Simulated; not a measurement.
# Is YTl in the Bh ordering a stable metal?, part 2 of 3

Question: is the lattice of YTl in the Bh ordering stable, and if so, what are its coupling constant and resistivity?

DFT LDA, scalar-relativistic, plane waves, PAW.

So far. Step 2 (Relaxing cell and atoms): The largest force is now zero by symmetry and the largest stress component 0.025 GPa. Step 3 (Relaxation): The largest force is now zero by symmetry and the largest stress component 0.025 GPa. The relaxed cell has a = 3.596, c = 4.806 Å (conventional setting).

The structure was built from a prototype and need not be the compound's stable phase.

### Step 4. Relaxing tightly for phonons

No force is left; the cell is relaxed once more with another smearing and tight thresholds.

Contents of input.yaml:

```yaml
crystal:
  lattice:
    - [3.5961494736, 0.0, 0.0]
    - [-1.7980747368, 3.1143567999, 0.0]
    - [0.0, 0.0, 4.8062847451]
  atoms:
    - { symbol: Tl, position: [0.3333333333, 0.6666666667, 0.25] }
    - { symbol: "Y", position: [0.6666666667, 0.3333333333, 0.75] }
kpoints:
  mp_grid: { grid: [9, 9, 6] }
hamiltonian:
  xc: lda
scf:
  occupations: { method: methfessel_paxton, width: 0.2 }
output:
  forces: true
  stress: true
  eigenvalues: true
  write_density: true
  write_potential: true
  elf: true
  volumetric_format: npy
relax:
  adjacent_minimum: "off"
  f_tol: 0.001
  max_steps: 60
  cell: { stress_tol: 0.01 }
```

Command:

```bash
$ dft run input.yaml --threads 4 --pin off --max-ram 8192MiB --backend cpu --events-out ev --progress --plain --runs-dir out
```

Numbers of over 12 decimals in the logs are rounded to 6 here.

The program printed:

```text
[the first part of the log is left out]
  E_xc         = -401.489091
  E_vxc        = -342.916416  (∫ρ·V_xc dr)
  E_paw        = -12593.506098  (= ΣΔE_a)
  E_vpaw       = -333.288197  (= ΣTr[D̂ρ^β])
  E_aug_tail   = 0.000034  (compensation charges beyond the density's cutoff)
  E_ewald      = -1997.138883
  E_core_change = 0.188025  (= ΣΔE_core)
  E_smearing   = 0.000333  (= −TS)
  E_closure    = 0.000000  (closes the sum)
  Σ components = -14892.788536   (vs F -14892.788536, Δ=0.00e0)
[...]
--- Stress (GPa, compression-positive) ---
       -0.003038       0.000000       0.000000
        0.000000      -0.003038       0.000000
        0.000000       0.000000      -0.009160
  P = ⅓ Tr σ = -0.0051 GPa (-0.051 kbar)
--- Band table (eV; the first three rows and the last of 48) ---
[...]
--- Relaxed structure (3 steps of the walk, 3 accepted, 1 SCFs on fresh bases) ---
[...]
cell:  # Å, volume = 53.7822 Å³
    - [3.593018, 0.0, 0.0]
    - [-1.796509, 3.111645, 0.0]
    - [0.0, 0.0, 4.810492]
  atoms:
    - { symbol: Tl, position: [0.333333, 0.666667, 0.250000] }
    - { symbol: Y, position: [0.666667, 0.333333, 0.750000] }
```

Run time: 3.6 s. Hardware: 4 threads of Intel Xeon Platinum 8488C (Sapphire Rapids), shared host; peak memory 0.46 GiB; 12 s of CPU time.

Little changed from the start: no atom moved by 0.005 Å and no cell edge by 0.1 %.

This step gave:

| Item | Value |
| --- | --- |
| pressure | -0.005079 GPa |
| volume per atom | 26.89 Å³ |

Valence density in the ac plane at fractional y = 0.333, with atoms of Y within 0.2 Å of it. It is the smooth field of the valence electrons, not physical close to the nuclei.

Ten even steps from '_' (0.1 e/Å³) to '@' (3.6 e/Å³), each cell a mean:
```
________________......______
______________::==++==::..__
____________..++##@@%%**--..
____________::##@@@@@@%%==..
____________::##@@@@@@%%==..
____________::++%%@@@@##--..
____________..--++**++--..__
______________....::::..____
____________________________
____________________________
____________________________
____________________________
__......____________________
__......____________________
____..______________________
____________________________
____________________________
____________________________
```
Columns run along a (3.6 Å), rows up along c (4.8 Å). Atoms in or near the plane, at fractional coordinates: Y at (0.67, 0.75).

ELF in the ac plane at fractional y = 0.333, with atoms of Y within 0.2 Å of it. It is the smooth field of the valence electrons, not physical close to the nuclei.

Ten even steps from '_' (0.08) to '@' (0.84), each cell a mean:
```
..--==--::____::==**++--..__
__::--::..__::##@@@@@@%%++..
__..::..__..**@@@@@@@@@@%%--
____..____--%%@@%%++##@@@@++
____..____--%%@@%%++**@@@@**
____....__::##@@@@%%@@@@%%==
__..--::____==%%@@@@@@@@**::
..::==--..__..--**####==::__
::--====--..______....______
----------::..____________::
------------::....____..::::
------------::::......::::::
----------::::::::::::::::::
----------::::::::::::::::::
----------::::::::::::::::::
------------::..........::::
----------::..__________..::
----====--::______________..
```
Columns run along a (3.6 Å), rows up along c (4.8 Å). Atoms in or near the plane, at fractional coordinates: Y at (0.67, 0.75).

Electrostatic potential energy in the ac plane at fractional y = 0.333, with atoms of Y within 0.2 Å of it. With pseudopotentials it is smooth inside the atoms' cores, unlike the true potential.

Ten even steps from '_' (-48 eV) to '@' (14 eV), each cell a mean:
```
@@@@@@@@@@@@%%##******##%%@@
@@@@@@@@@@%%##++------==**%%
%%@@@@@@@@%%**::..____::==##
%%@@@@@@@@##++..________--**
%%@@@@@@%%##==..________--**
%%@@@@@@@@%%++::______..==##
@@@@@@@@@@%%##==::::::==**%%
@@@@@@@@@@@@%%##**++++**%%%%
@@@@@@@@@@@@@@%%%%%%%%%%@@@@
@@@@@@@@@@@@@@@@@@@@@@@@@@@@
@@@@@@@@@@@@@@@@@@@@@@@@@@@@
@@%%%%%%@@@@@@@@@@@@@@@@@@@@
%%%%%%%%%%@@@@@@@@@@@@@@@@@@
%%%%%%%%%%@@@@@@@@@@@@@@@@@@
@@%%%%%%%%@@@@@@@@@@@@@@@@@@
@@@@@@@@@@@@@@@@@@@@@@@@@@@@
@@@@@@@@@@@@@@@@@@@@@@@@@@@@
@@@@@@@@@@@@@@@@%%%%%%@@@@@@
```
Columns run along a (3.6 Å; values clipped at the 3rd and 97th percentile), rows up along c (4.8 Å). Atoms in or near the plane, at fractional coordinates: Y at (0.67, 0.75).

The largest force is now zero by symmetry and the largest stress component 0.0092 GPa, small enough for phonons.

### Step 5. Phonons by linear response: q 2×2×1, k 6×6×3

Before any scattering is computed, the phonons show whether the structure is a minimum.

Contents of input.yaml:

```yaml
crystal:
  lattice:
    - [3.5930178662, 0.0, 0.0]
    - [-1.7965089331, 3.1116447484, 0.0]
    - [0.0, 0.0, 4.8104920854]
  atoms:
    - { symbol: Tl, position: [0.3333333333, 0.6666666667, 0.25] }
    - { symbol: "Y", position: [0.6666666667, 0.3333333333, 0.75] }
kpoints:
  mp_grid: { grid: [6, 6, 3] }
hamiltonian:
  xc: lda
scf:
  occupations: { method: methfessel_paxton, width: 0.2 }
output:
  eigenvalues: true
phonons:
  method: dfpt
  qmesh: [2, 2, 1]
  temperatures: { t_max: 1000, t_step: 50 }
  qpath:
    path:
      - [[0.0, 0.0, 0.0], [0.5, 0.0, 0.0], [0.33333333, 0.33333333, 0.0], [0.0, 0.0, 0.0], [0.0, 0.0, 0.5], [0.5, 0.0, 0.5], [0.33333333, 0.33333333, 0.5], [0.0, 0.0, 0.5]]
      - [[0.5, 0.0, 0.5], [0.5, 0.0, 0.0]]
      - [[0.33333333, 0.33333333, 0.5], [0.33333333, 0.33333333, 0.0]]
    npoints: 10
```

The program printed:

```text
[...]
Crystal: 2 atoms, lattice volume = 53.782 Å³
Basis set: ecut = 420 eV, 1013 PW (Γ), exchange–correlation on 50×50×72 points (8 copies of the dense FFT grid, shifted against one another)
Bands: 16, of which v1, the nominal top of the filled ones, is band 12 counted from 1 (11 counted from 0)
Symmetry: 12 space group operations
k-points: 14 of 108 (time reversal used)
[...]
SCF iter   1: F=—  HF=-14892.779866 eV  |F-HF|=—  |Δ(HF+E_count)|=         —  Δρ=5.77e-3  dr2=9.09e-3  ethr=1.77e-3  ⟨swp⟩=5.1  Hψ=1001  notcnv=0
[...]
SCF iter   9: F=-14892.776786 eV  HF=-14892.776786 eV  |F-HF|=7.28e-12  |Δ(HF+E_count)|=  4.91e-11  S|Δr|=    0.00e0  Δρ=9.28e-8  dr2=3.55e-12  ethr=1.00e-12  ⟨swp⟩=5.1  Hψ=965  notcnv=0
SCF 1 converged in 9 iterations: F = -14892.776786 eV  dr2 = 3.55e-12
[...]
phonons: the bands overlap, so this run is a metal and interpolates without the dipole-dipole term. If the crystal is really an insulator or semiconductor, its LO-TO splitting is missing
NSCF: frozen V_eff on 14 k-points
[...]
DFPT response loops at q = (0, 0, 0) (fractional): preconditioner auto → Kerker (q_TF=auto, 2.385 Å⁻¹) (partly filled bands, converged f_vac=0.000); β = 1.00, the filter's whole step (`scf.mixing.beta` (0.50) is not read by the response loops under this deck's `scf.mixing.preconditioner`; to damp them name `kerker` or `kerker_dos`, under which they read `scf.mixing.beta`, and type it under 1.00, their step now; both keys bind the ground state too); Broyden in place of MSR1
[...]
SCF converged after 9 iterations
Stability not checked: this state was not tested for a lower state beside it, because cold or Methfessel-Paxton smearing, or corrected tetrahedra, fill the levels in a way that the test cannot read (fill_not_monotonic; see scf.lower_state_search)
Free energy (F): -14892.776786 eV
[...]
Internal energy: -14892.769055 eV  (E = F + TS)
E sigma→0 (E₀):  -14892.774854 eV
Entropy (-TS):   -0.007731 eV (-3.866 meV/atom)
Fermi energy:    11.335243 eV
[...]
--- Band table (eV; the first three rows and the last of 14) ---
  k-point 0: bands = [... 8 lower, 0.0859, 2.4046, 10.0359, 11.2111, 12.7663, 12.7663, 14.8560, 14.8560]
  k-point 1: bands = [... 8 lower, 0.0911, 3.0986, 7.6843, 12.2016, 13.0511, 13.0511, 14.5697, 14.5697]
  k-point 2: bands = [... 8 lower, 0.0687, 2.8865, 10.5516, 10.9128, 11.9585, 13.2720, 14.7447, 15.4944]
  k-point 13: bands = [... 8 lower, 0.1235, 5.9661, 9.6343, 10.5199, 10.6999, 11.9256, 15.0252, 15.1341]
--- Phonons (Γ-DFPT): 4 representative perturbations + reference (Σ response iterations 12) ---
  ASR residual: 9.271e-5 → 0.000e0 eV/Å²; symmetrization residual: 1.418e-5 eV/Å²
  ASR residual per site (eV/Å²): 1.58e-5 9.27e-5
  Γ frequencies (cm⁻¹): 0.00 0.00 0.00 86.53 86.53 162.11
--- Phonons (arbitrary-q DFPT): 2 irreducible q on the 2×2×1 mesh ---
  q = [0.0000, 0.0000, 0.0000] (star 1, of the zone-centre solve; hermiticity 4.74e-6, symmetrization 7.49e-14): -0.00 -0.00 0.00 86.53 86.53 162.11
  q = [0.0000, -0.5000, 0.0000] (star 3, 6 solved perturbations on 26 of 108 k-point pairs; hermiticity 2.76e-6, symmetrization 3.25e-14): -15.72 54.14 78.65 111.06 131.62 134.26
  sum rule: each row above includes the acoustic sum rule's correction from the zone centre's row sums; it moved no ω² by more than (0.53 cm⁻¹)²
  mesh force constants: q→R imaginary residual 1.14e-17; ASR residual 9.271e-5 → 0.000e0 eV/Å²; symmetrization residual 6.217e-15 eV/Å²
  interpolated dispersion: 93 rows × 6 modes
  density of states and harmonic sums: on the 20×20×13 q-mesh, interpolated from the force constants of a 2×2×1 supercell (no non-analytic term)
  largest difference from the sums on the solved wave vectors: F 3.79e-1 eV, S 5.03e-4 and C_V 1.24e-4 eV/K
  zero-point energy: 0.031765 eV/cell   skipped modes (ω ≤ 0): 30, of them read as no rigid motion or as one in doubt: 27 (5.481e-2 modes/cell left out, lowest -15.72 cm⁻¹)   left out of the sums: 9.23e-3 of the cell's modes: C_V's classical limit lies that fraction below 3 k_B per atom; for a crystal, a wire or a layer, F and S can be off by more, and a phonons.interpolated_qmesh denser along its periods is the remedy for the sampling
```

Wall time 5.7 s (4 threads); peak memory 0.52 GiB.

This step gave:

| Item | Value |
| --- | --- |
| share of imaginary modes in the plain interpolation between solved wavevectors | 0.0068 |
| highest frequency, solved or plainly interpolated | 162.1 cm⁻¹ |

Solved on the 2×2×1 mesh alone; all other wavevectors are interpolated, and an axis with one point has no dispersion of its own. The phonon branches at the labelled points (cm⁻¹):

| point | branch 1 | branch 2 | branch 3 | branch 4 | branch 5 | branch 6 |
| --- | --- | --- | --- | --- | --- | --- |
| Γ | 0 | 0 | 0 | 86 | 86 | 162 |
| halfway | -10 | 42 | 48 | 99 | 110 | 151 |
| M | -16 | 54 | 79 | 111 | 132 | 134 |
| halfway | 21 | 53 | 85 | 115 | 130 | 130 |
| K | 33 | 51 | 93 | 121 | 124 | 127 |
| halfway | 15 | 43 | 56 | 103 | 115 | 148 |
| Γ | 0 | 0 | 0 | 86 | 86 | 162 |
| halfway | 30 | 30 | 56 | 81 | 81 | 152 |
| A | 48 | 48 | 72 | 72 | 89 | 135 |
| halfway | 47 | 51 | 87 | 91 | 106 | 130 |
| L | 47 | 55 | 93 | 100 | 125 | 131 |
| halfway | 48 | 54 | 93 | 108 | 124 | 129 |
| H | 51 | 51 | 93 | 121 | 121 | 124 |
| halfway | 48 | 52 | 91 | 93 | 111 | 129 |
| A | 48 | 48 | 72 | 72 | 89 | 135 |
| jump to L | 47 | 55 | 93 | 100 | 125 | 131 |
| halfway | 29 | 54 | 85 | 106 | 130 | 132 |
| M | -16 | 54 | 79 | 111 | 132 | 134 |
| jump to H | 51 | 51 | 93 | 121 | 121 | 124 |
| halfway | 43 | 51 | 93 | 121 | 124 | 124 |
| K | 33 | 51 | 93 | 121 | 124 | 127 |

The phonon branches as a text plot (rows in cm⁻¹):

```
    158 |***               *****
    151 |   *            **     *
    144 |    **         *
    136 |      ***     *         ****               ***   **
    129 |      *********             ********    ***   *****   **
    121 |     *    ***  *              *   *******          *****
    114 |    * ****   ** *                   * ** *        *
    107 |   ***         ***           *     *    *       **
     99 |  **             *          *  ****       *   **
     92 | **       ***     **     ***********************   *****
     84 |*        *   *     **** *  ***            ***   **
     77 |      ***     *        ** **                **    *
     69 |               *       * **
     62 |     *
     55 |    * *******   *            *************    **********
     47 |   ***       *** *    * ************* *********    **
     40 |   *            **                             *     **
     32 |  *       ****         *                               *
     25 |              *   *  **                         *
     18 | *       *     **
     10 |*                * * *                           *
      3 |                    *
     -5 |***               **
    -12 |   ******                                         *
         Γ      M   K        Γ    A       L   H       A|L  M|H  K
```

Lowest modes at the softest wavevector of the mesh. Modes at q = (0.000, 0.500, 0.000), with each element's share of the kinetic energy (negative means imaginary):

| mode | frequency (cm⁻¹) | Tl % | Y % |
| --- | --- | --- | --- |
| 1 | -15.7 | 81 | 19 |
| 2 | 54.1 | 99 | 1 |
| 3 | 78.7 | 80 | 20 |
| 4 | 111.1 | 19 | 81 |
| 5 | 131.6 | 1 | 99 |
| 6 | 134.3 | 20 | 80 |

Displacements in mode 1 (-15.7 cm⁻¹), the largest set to 1, in the home cell:
```
Tl1 -1.00  0.00  0.00
Y2  -0.74  0.00  0.00
```

Displacements in mode 2 (54.1 cm⁻¹), the largest set to 1, in the home cell:
```
Tl1  0.00 -1.00  0.00
Y2   0.00  0.11  0.00
```

Among the solved wavevectors the lowest mode, translations apart, is -15.7 cm⁻¹, imaginary.

(Part 2 of 3 ends here.)

[Logs are printed without paths, hosts, clocks, repeated set-up lines and the standing remarks that a program may print on its own settings, such as how far it seeks lower states.]

[Hosts, paths, dates, database ids (printed as entryN), source tags and the programs' standing remarks are cut or masked in the printed files.]
